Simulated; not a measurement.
The partial phonon density of states against wavenumber computed for BaMg2AsP (built on the sites of a database entry of BaMg2P2), space group P3m1.

Level of theory: DFT LDA, scalar-relativistic, plane waves, PAW. Run with cutoff 360 eV, 6×6×4 k-mesh, 2×2×2 q-mesh, fixed occupations. The program's warnings: cutoff below recommended and phonon interpolation lacks quadrupole term. Spin-orbit coupling is left out, which can matter for the heavy elements here. The starting cell was built on a prototype and not taken from a measurement, so the phase need not exist.

The partial phonon density of states has structure finer than the step of the table below, so its rows give means over 20 cm⁻¹, whole bins alone (the curve runs from -10 to 360 cm⁻¹). Peaks (cm⁻¹: height): As 97.0: 0.0275, 136.5: 0.0556, 199.3: 0.0136, 255.1: 0.0155; Ba 78.4: 0.121; Mg 255.1: 0.0837, 276.1: 0.0646, 297.0: 0.0591, 313.3: 0.0409; P 211.0: 0.0308, 255.1: 0.0407, 276.1: 0.0356, 297.0: 0.0173.

Phonopy on the run's constants, 15x15x7 mesh, Gaussian sigma 2.6 cm-1. Interpolated from a 2×2×2 q mesh, rough between the solved points. Table of partial phonon density of states by wavenumber; means over each step; values in 1/cm⁻¹/cell:

```csv
wavenumber (cm⁻¹),As,Ba,Mg,P
0,2.4e-5,4.4e-5,1.6e-5,1.0e-5
20,3.4e-4,6.7e-4,2.1e-4,1.3e-4
40,0.00154,0.00347,8.9e-4,5.2e-4
60,0.00464,0.0161,0.00217,0.00119
80,0.0109,0.0756,0.00445,0.00194
100,0.0215,0.0337,0.0102,0.00248
120,0.0211,0.00716,0.00728,0.00296
140,0.0461,0.00901,0.0135,0.00973
160,0.0120,8.8e-4,0.0125,0.0116
180,0.00364,2.0e-4,0.0111,0.00747
200,0.00874,5.7e-4,0.0285,0.0168
220,0.00476,0.00112,0.0331,0.0200
240,0.00281,4.0e-4,0.0192,0.00963
260,0.00799,4.0e-4,0.0493,0.0242
280,0.00154,2.1e-4,0.0403,0.0200
300,0.00154,2.5e-4,0.0444,0.0125
320,8.0e-4,1.6e-4,0.0217,0.00808
340,8.4e-5,7.0e-6,0.00121,8.4e-4
```

**Question.** Describe the result.

The top quarter of the spectrum is 66 % motion of Mg, the lightest element. Distinct peaks of the partial phonon density of states (As) stand at 97, 136, 199 and 255 cm⁻¹; the one at 136 cm⁻¹ is strongest.

Cost of the run (DFPT phonons, LDA, BaMg2AsP, 5 atoms, k-mesh 6×6×4, cutoff 360 eV, q-mesh 2×2×2): 78 s of wall time on 8 threads of Intel Xeon 6975P-C (Granite Rapids), shared host.

[Logs are printed without paths, hosts, clocks, repeated set-up lines and the standing remarks that a program may print on its own settings, such as how far it seeks lower states.]

[Hosts, paths, dates, database ids (printed as entryN), source tags and the programs' standing remarks are cut or masked in the printed files.]
